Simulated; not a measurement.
## What other settings do to the phonons of BiSb (model cell, started as layered BN type)

Wanted: the effect of changed and faulty phonon settings on BiSb (model cell, started as layered BN type).

Calculated with an electronic-structure code; DFT PBEsol, scalar-relativistic, plane waves, PAW.

The structure was built from a prototype and need not be the compound's stable phase.

### 1. The starting structure

It takes space group P6_3/mmc (No. 194, hexagonal). Conventional cell: a = 5.302 Å, b = 5.302 Å, c = 6.390 Å, α = 90.00°, β = 90.00°, γ = 120.00°. Sb has 5 Bi at 3.06 to 3.19 Å nearest. Nearest to Bi lie 5 Sb at 3.06 to 3.19 Å. Farther neighbours are not listed.

### 2. Linear response at the zone centre

The cell comes from relaxations at this level that are not shown. The zone centre comes first: it holds the modes that light can see, as far as symmetry allows. No field response is asked, since the mesh shows no gap.

Contents of input.yaml:

```yaml
crystal:
  lattice:
    - [5.3016348868, -3.0982e-06, 0.0]
    - [-2.6508147603, 4.5913520427, 0.0]
    - [0.0, 0.0, 6.3896325225]
  atoms:
    - { symbol: Sb, position: [0.3333333333, 0.6666666667, 0.25] }
    - { symbol: Sb, position: [0.6666666667, 0.3333333333, 0.75] }
    - { symbol: Bi, position: [0.6666666667, 0.3333333333, 0.25] }
    - { symbol: Bi, position: [0.3333333333, 0.6666666667, 0.75] }
kpoints:
  mp_grid: { grid: [12, 12, 6] }
hamiltonian:
  xc: pbesol
scf:
  occupations: { method: methfessel_paxton, width: 0.2 }
output:
  eigenvalues: true
phonons:
  method: dfpt
```

Run with:

```
$ dft run input.yaml --threads 4 --pin off --max-ram 7168MiB --backend cpu --events-out ev --progress --plain --runs-dir out
```

Numbers of over 12 decimals in the logs are rounded to 6 here.

The log of the run:

```text
Engine: dft, aarch64-unknown-linux-gnu
Pseudopotentials: kind: paw
Pseudopotential: Sb, paw, valence charge 15, recommended cutoff 420 eV (normal), Sb.paw
Pseudopotential: Bi, paw, valence charge 15, recommended cutoff 420 eV (normal), Bi.paw
Functional definition: PBEsol
  exchange = pbesol_x
  correlation = pbesol_c
Crystal: 4 atoms, lattice volume = 155.534 Å³
Basis set: ecut = 420 eV, 3039 PW (Γ), exchange–correlation on 72×72×96 points (8 copies of the dense FFT grid, shifted against one another)
Bands: 36, of which v1, the nominal top of the filled ones, is band 30 counted from 1 (29 counted from 0)
Symmetry: 24 space group operations
k-points: 242 of 864 (irreducible under 2 space group operations, time reversal used)
Non-local potential: Sb, projectors of the file, l = 0: 2, l = 1: 2, l = 2: 2, l = 3: 2
Non-local potential: Bi, projectors of the file, l = 0: 2, l = 1: 2, l = 2: 2, l = 3: 2
PAW form: soft (Blöchl's): semilocal exchange-correlation on the pseudo side does not see the compensation charge
PAW frozen core: Sb, regenerated for the run's functional, and the local potential with it (the file was generated under x = pbe(κ = 0.804, μ = 0.219515), c = pbe(β = 0.066725))
PAW frozen core: Bi, regenerated for the run's functional, and the local potential with it (the file was generated under x = pbe(κ = 0.804, μ = 0.219515), c = pbe(β = 0.066725))
PAW one-centre angular grid: Sb, 590 points (default); XC on 64 Gauss nodes
PAW one-centre angular grid: Bi, 590 points (default); XC on 64 Gauss nodes
Initial density: superposition of atomic densities (neutral atoms: chi_scale 0, normalization atom), corrected by the library's trained network
Initial wavefunctions: pseudopotential atomic-orbital guess
Functional: x = pbesol(κ = 0.804, μ = 0.123457), c = pbesol(β = 0.046)
SCF iter   1: F=—  HF=-37299.461238 eV  |F-HF|=—  |Δ(HF+E_count)|=         —  Δρ=2.05e-3  dr2=5.52e-3  ethr=1.77e-3  ⟨swp⟩=6.5  Hψ=36006  notcnv=0
preconditioner: auto → LDOS  [metal: Δε(μ)=0.013 eV  Ē_g=7.782 eV  σ=0.200 eV  W_gap=0.05  n_scr=22 (ndim 8)  ℏωp=13.3 eV  f_vac=0.129  D(μ)=2.30/eV (n_scr^D=8)  β→1.0]
SCF iter   2: F=—  HF=-37299.459067 eV  |F-HF|=—  |Δ(HF+E_count)|=   2.17e-3  S|Δr|=    0.00e0  Δρ=5.98e-4  dr2=6.64e-4  ethr=9.20e-6  ⟨swp⟩=2.0  Hψ=18015  notcnv=0
SCF iter   3: F=—  HF=-37299.458859 eV  |F-HF|=—  |Δ(HF+E_count)|=   2.08e-4  S|Δr|=    0.00e0  Δρ=2.61e-4  dr2=9.13e-5  ethr=1.11e-6  ⟨swp⟩=2.0  Hψ=15883  notcnv=0
SCF iter   4: F=—  HF=-37299.458842 eV  |F-HF|=—  |Δ(HF+E_count)|=   1.63e-5  S|Δr|=    0.00e0  Δρ=5.76e-5  dr2=1.38e-5  ethr=1.52e-7  ⟨swp⟩=2.0  Hψ=15893  notcnv=0
SCF iter   5: F=—  HF=-37299.458839 eV  |F-HF|=—  |Δ(HF+E_count)|=   3.48e-6  S|Δr|=    0.00e0  Δρ=1.84e-5  dr2=1.14e-6  ethr=2.30e-8  ⟨swp⟩=2.0  Hψ=10029  notcnv=0
SCF iter   6: F=—  HF=-37299.458835 eV  |F-HF|=—  |Δ(HF+E_count)|=   3.90e-6  S|Δr|=    0.00e0  Δρ=1.63e-6  dr2=1.04e-8  ethr=1.90e-9  ⟨swp⟩=3.0  Hψ=17453  notcnv=0
SCF iter   7: F=—  HF=-37299.458835 eV  |F-HF|=—  |Δ(HF+E_count)|=   3.90e-9  S|Δr|=    0.00e0  Δρ=3.34e-7  dr2=1.83e-10  ethr=1.74e-11  ⟨swp⟩=3.0  Hψ=17224  notcnv=0
SCF iter   8: F=—  HF=-37299.458835 eV  |F-HF|=—  |Δ(HF+E_count)|=  3.06e-10  S|Δr|=    0.00e0  Δρ=9.15e-8  dr2=2.15e-11  ethr=1.00e-12  ⟨swp⟩=3.0  Hψ=15861  notcnv=0
SCF iter   9: F=-37299.458835 eV  HF=-37299.458835 eV  |F-HF|=0.00e0  |Δ(HF+E_count)|=  1.46e-11  S|Δr|=    0.00e0  Δρ=2.64e-8  dr2=8.64e-13  ethr=1.00e-12  ⟨swp⟩=9.2  Hψ=45545  notcnv=0
SCF 1 converged in 9 iterations: F = -37299.458835 eV  dr2 = 8.64e-13
  greatest PAW one-centre occupation: 0.996 electrons in one spin orbital (limit 2), on the Sb atom at site 1 (counted from 0), in its partial waves of l = 2
DFPT response loops at Γ: preconditioner auto → Kerker (q_TF=auto, 2.328 Å⁻¹) (partly filled bands, converged f_vac=0.137); β = 1.00, the filter's whole step (`scf.mixing.beta` (0.50) is not read by the response loops under this deck's `scf.mixing.preconditioner`; to damp them name `kerker` or `kerker_dos`, under which they read `scf.mixing.beta`, and type it under 1.00, their step now; both keys bind the ground state too); Broyden in place of MSR1
SCF converged after 9 iterations
Stability not checked: this state was not tested for a lower state beside it, because cold or Methfessel-Paxton smearing, or corrected tetrahedra, fill the levels in a way that the test cannot read (fill_not_monotonic; see scf.lower_state_search)
Free energy (F): -37299.458835 eV
Harris-Foulkes:  -37299.458835 eV  (|F-HF|=0.00e0)
Internal energy: -37299.455222 eV  (E = F + TS)
E sigma→0 (E₀):  -37299.457931 eV
Entropy (-TS):   -0.003613 eV (-0.903 meV/atom)
Fermi energy:    7.699587 eV
Step filling:    the computed levels leave a gap of 0.0049 eV = 0.0 smearing widths at the electron count; against every level under it full and every level over it empty, smearing changes F+E_penalty+E_count by -3.038 meV and its σ→0 estimate by -2.134 meV
--- Per-component energies (eV) ---
  E_band       = -690.019829
  E_kinetic    = 1019.505721
  E_local      = -7338.215154  (includes V_loc(G=0)·N_el)
  E_nonlocal   = 1851.537624
  E_hartree    = 2909.625486
  E_xc         = -574.874531
  E_vxc        = -480.549218  (∫ρ·V_xc dr)
  E_paw        = -30017.502068  (= ΣΔE_a)
  E_vpaw       = -1561.548816  (= ΣTr[D̂ρ^β])
  E_aug_tail   = -0.000922  (compensation charges beyond the density's cutoff)
  E_ewald      = -5150.374595
  E_core_change = 0.843218  (= ΣΔE_core)
  E_smearing   = -0.003613  (= −TS)
  E_closure    = -0.000000  (closes the sum)
  Σ components = -37299.458835   (vs F -37299.458835, Δ=0.00e0)
--- Band table (eV; the first three rows and the last of 242) ---
  k-point 0: bands = [... 26 lower, 4.1820, 5.9701, 5.9897, 5.9897, 7.7519, 7.7519, 9.9024, 9.9024, ... 2 higher]
  k-point 1: bands = [... 26 lower, 4.2722, 5.8165, 5.8165, 6.4919, 7.8470, 7.8470, 9.6551, 9.6551, ... 2 higher]
  k-point 2: bands = [... 26 lower, 4.5332, 5.4029, 5.4029, 7.6058, 7.9599, 8.1266, 8.1266, 9.1210, ... 2 higher]
  k-point 241: bands = [... 26 lower, 6.7070, 6.7070, 6.8591, 6.8591, 7.9047, 7.9047, 8.5968, 8.5968, ... 2 higher]
--- Phonons (Γ-DFPT): 4 representative perturbations + reference, on 242 of 864 k-points (Σ response iterations 12) ---
  k mesh reduced under 2 symmetry operations, with k and −k counted as one. Each operation leaves every solved perturbation unchanged. A smaller set is not used because it would not reduce the number of displacements times k-points to solve
  ASR residual: 3.123e-5 → 0.000e0 eV/Å²; symmetrization residual: 1.808e-4 eV/Å²
  ASR residual per site (eV/Å²): 3.12e-5 3.12e-5 2.22e-5 2.22e-5
  Γ frequencies (cm⁻¹): -81.10 -15.40 -15.40 0.00 0.00 0.00 40.17 93.31 98.70 98.70 117.55 117.55
  non-analytic LO–TO correction: not included (Born effective charges unavailable; polar crystals: no LO–TO splitting at Γ)
```

Run time: 2.8 min. Hardware: 4 threads of Arm Neoverse V2, shared host; peak memory 4.4 GiB; 11 min of CPU time.

This step gave:

* volume per atom: 38.88 Å³
* gap on the k-mesh: 0 eV
* sum-rule residual before enforcement: 3.12e-5 eV/Å²
* point group: 6/mmm
* highest optical mode at the zone centre (no LO-TO term): 117.5 cm⁻¹
* lowest optical zone-centre mode: -81.1 cm⁻¹

Patterns of degenerate modes are one choice out of their space. Modes at Γ, with each element's share of the kinetic energy (negative means imaginary):

```
mode  frequency (cm⁻¹)  symmetry  Sb %  Bi %
   1             -81.1       A2u    63    37
   2             -15.4       E2g    39    61
   3             -15.4       E2g    39    61
   4               0.0  acoustic    37    63
   5               0.0  acoustic    37    63
   6               0.0  acoustic    37    63
   7              40.2       B1g    32    68
   8              93.3       B1g    68    32
   9              98.7       E2g    61    39
  10              98.7       E2g    61    39
  11             117.5       E1u    63    37
  12             117.5       E1u    63    37
```

Displacements in mode 1 (-81.1 cm⁻¹), the largest set to 1:
```
Sb1  0.00  0.00  1.00
Sb2  0.00  0.00  1.00
Bi3  0.00  0.00 -0.58
Bi4  0.00  0.00 -0.58
```

Displacements in mode 7 (40.2 cm⁻¹), the largest set to 1:
```
Sb1  0.00  0.00 -0.90
Sb2  0.00  0.00  0.90
Bi3  0.00  0.00  1.00
Bi4  0.00  0.00 -1.00
```

Before it was imposed, the acoustic sum rule was missed by 3.1e-5 eV/Å². Small misses are needed for a sound result but don't prove that mesh and cutoff are converged. The lowest optical mode is imaginary, 81.1i cm⁻¹, so the energy falls along it.

### 3. Response at finite wavevector

The mesh has a single point along some directions, so zone-edge points there are not solved. Linear response on a 2×2×1 q mesh gives force constants as far as a supercell of that size would.

input.yaml: that of step 2 with these lines changed.

```diff
@@ -20 +20,9 @@
   method: dfpt
+  qmesh: [2, 2, 1]
+  temperatures: { t_max: 1000, t_step: 50 }
+  qpath:
+    path:
+      - [[0.0, 0.0, 0.0], [0.5, 0.0, 0.0], [0.33333333, 0.33333333, 0.0], [0.0, 0.0, 0.0], [0.0, 0.0, 0.5], [0.5, 0.0, 0.5], [0.33333333, 0.33333333, 0.5], [0.0, 0.0, 0.5]]
+      - [[0.5, 0.0, 0.5], [0.5, 0.0, 0.0]]
+      - [[0.33333333, 0.33333333, 0.5], [0.33333333, 0.33333333, 0.0]]
+    npoints: 10
```

The log of the run:

```text
[...]
Crystal: 4 atoms, lattice volume = 155.534 Å³
Basis set: ecut = 420 eV, 3039 PW (Γ), exchange–correlation on 72×72×96 points (8 copies of the dense FFT grid, shifted against one another)
Bands: 36, of which v1, the nominal top of the filled ones, is band 30 counted from 1 (29 counted from 0)
Symmetry: 24 space group operations
k-points: 76 of 864
[...]
SCF iter   1: F=—  HF=-37299.461095 eV  |F-HF|=—  |Δ(HF+E_count)|=         —  Δρ=2.06e-3  dr2=5.56e-3  ethr=1.77e-3  ⟨swp⟩=6.6  Hψ=11332  notcnv=0
[...]
SCF iter   9: F=-37299.458835 eV  HF=-37299.458835 eV  |F-HF|=3.64e-11  |Δ(HF+E_count)|=  2.18e-11  S|Δr|=    0.00e0  Δρ=2.52e-8  dr2=1.40e-12  ethr=1.00e-12  ⟨swp⟩=8.9  Hψ=14313  notcnv=0
SCF 1 converged in 9 iterations: F = -37299.458835 eV  dr2 = 1.40e-12
[...]
phonons: the bands overlap, so this run is a metal and interpolates without the dipole-dipole term. If the crystal is really an insulator or semiconductor, its LO-TO splitting is missing
NSCF: frozen V_eff on 76 k-points
WARN: eigensolver did not converge in 8 slots of this pass, the one above among them; of largest residual over every band (k=44): 1 band(s) unlocked (lowest unlocked band 35, counted from 0; max residual 1.66e-4 eV among the unlocked bands, 1.66e-4 eV over every band); of lowest unlocked band (k=2): band 35
[...]
DFPT response loops at q = (0, 0, 0) (fractional): preconditioner auto → Kerker (q_TF=auto, 2.328 Å⁻¹) (partly filled bands, converged f_vac=0.137); β = 1.00, the filter's whole step (`scf.mixing.beta` (0.50) is not read by the response loops under this deck's `scf.mixing.preconditioner`; to damp them name `kerker` or `kerker_dos`, under which they read `scf.mixing.beta`, and type it under 1.00, their step now; both keys bind the ground state too); Broyden in place of MSR1
[...]
SCF converged after 9 iterations
[...]
Free energy (F): -37299.458835 eV
[...]
Internal energy: -37299.455222 eV  (E = F + TS)
E sigma→0 (E₀):  -37299.457931 eV
Entropy (-TS):   -0.003613 eV (-0.903 meV/atom)
Fermi energy:    7.699587 eV
[...]
--- Band table (eV; the first three rows and the last of 76) ---
  k-point 0: bands = [... 26 lower, 4.1820, 5.9701, 5.9897, 5.9897, 7.7519, 7.7519, 9.9024, 9.9024, ... 2 higher]
  k-point 1: bands = [... 26 lower, 4.2722, 5.8165, 5.8165, 6.4919, 7.8470, 7.8470, 9.6551, 9.6551, ... 2 higher]
  k-point 2: bands = [... 26 lower, 4.5332, 5.4029, 5.4029, 7.6058, 7.9599, 8.1266, 8.1266, 9.1210, ... 2 higher]
  k-point 75: bands = [... 26 lower, 7.1643, 7.1643, 7.3168, 7.3168, 7.7480, 7.7480, 8.2271, 8.2271, ... 2 higher]
--- Phonons (Γ-DFPT): 4 representative perturbations + reference (Σ response iterations 12) ---
  ASR residual: 2.394e-5 → 0.000e0 eV/Å²; symmetrization residual: 6.868e-5 eV/Å²
  ASR residual per site (eV/Å²): 2.39e-5 2.39e-5 1.96e-5 1.96e-5
[...]
--- Phonons (arbitrary-q DFPT): 2 irreducible q on the 2×2×1 mesh ---
  q = [0.0000, 0.0000, 0.0000] (star 1, of the zone-centre solve; hermiticity 4.06e-5, symmetrization 2.09e-6): -81.10 -15.40 -15.40 -0.00 -0.00 0.00 40.17 93.31 98.70 98.70 117.55 117.55
  q = [0.0000, -0.5000, 0.0000] (star 3, 6 solved perturbations in 1528 linear systems a pass and spin channel, the states on 296 of 864 k-point pairs; hermiticity 8.63e-5, symmetrization 1.79e-5): -9.39 23.53 25.48 36.18 48.86 68.16 72.71 73.31 75.61 97.46 105.74 107.25
  sum rule: each row above includes the acoustic sum rule's correction from the zone centre's row sums; it moved no ω² by more than (0.23 cm⁻¹)²
  mesh force constants: q→R imaginary residual 1.15e-17; ASR residual 2.394e-5 → 0.000e0 eV/Å²; symmetrization residual 4.441e-15 eV/Å²
  interpolated dispersion: 93 rows × 12 modes
  density of states and harmonic sums: on the 14×14×10 q-mesh, interpolated from the force constants of a 2×2×1 supercell (no non-analytic term)
  largest difference from the sums on the solved wave vectors: F 4.58e-1 eV, S 5.81e-4 and C_V 1.24e-4 eV/K
  zero-point energy: 0.044470 eV/cell   skipped modes (ω ≤ 0): 158, of them read as no rigid motion or as one in doubt: 155 (8.112e-1 modes/cell left out, lowest -81.10 cm⁻¹)   left out of the sums: 6.77e-2 of the cell's modes: C_V's classical limit lies that fraction below 3 k_B per atom; for a crystal, a wire or a layer, F and S can be off by more, and a phonons.interpolated_qmesh denser along its periods is the remedy for the sampling
```

Run time: 6.1 min. Hardware: 4 threads; peak memory 4.1 GiB.

This step gave:

```yaml
sum_rule_residual_before_enforcement: 2.39e-5 eV/Å²
lowest_mode_on_the_q_mesh_acoustic_modes_at_gamma_apart: -81.1 cm⁻¹
highest_frequency_at_a_solved_wavevector_no_lo_to_term_at_gamma: 117.5 cm⁻¹
```

Frequencies (cm⁻¹) solved at each irreducible wavevector; negative means imaginary. Frequencies by wavevector, by row:

```
q in reciprocal lattice units  star  mode 1  mode 2  mode 3  mode 4  mode 10  mode 11  mode 12
                        0 0 0     1   -81.1   -15.4   -15.4       0     98.7    117.5    117.5
                     0 -0.5 0     3    -9.4    23.5    25.5    36.2     97.5    105.7    107.2
```

Symmetry leaves 2 wavevectors to solve. The lowest mode among them, the acoustic zeros apart, lies at Γ and is imaginary, 81.1i cm⁻¹, so the energy falls along it.

(Part 1 of 2 ends here.)

[Logs are printed without paths, hosts, clocks, repeated set-up lines and the standing remarks that a program may print on its own settings, such as how far it seeks lower states.]

[Hosts, paths, dates, database ids (printed as entryN), source tags and the programs' standing remarks are cut or masked in the printed files.]
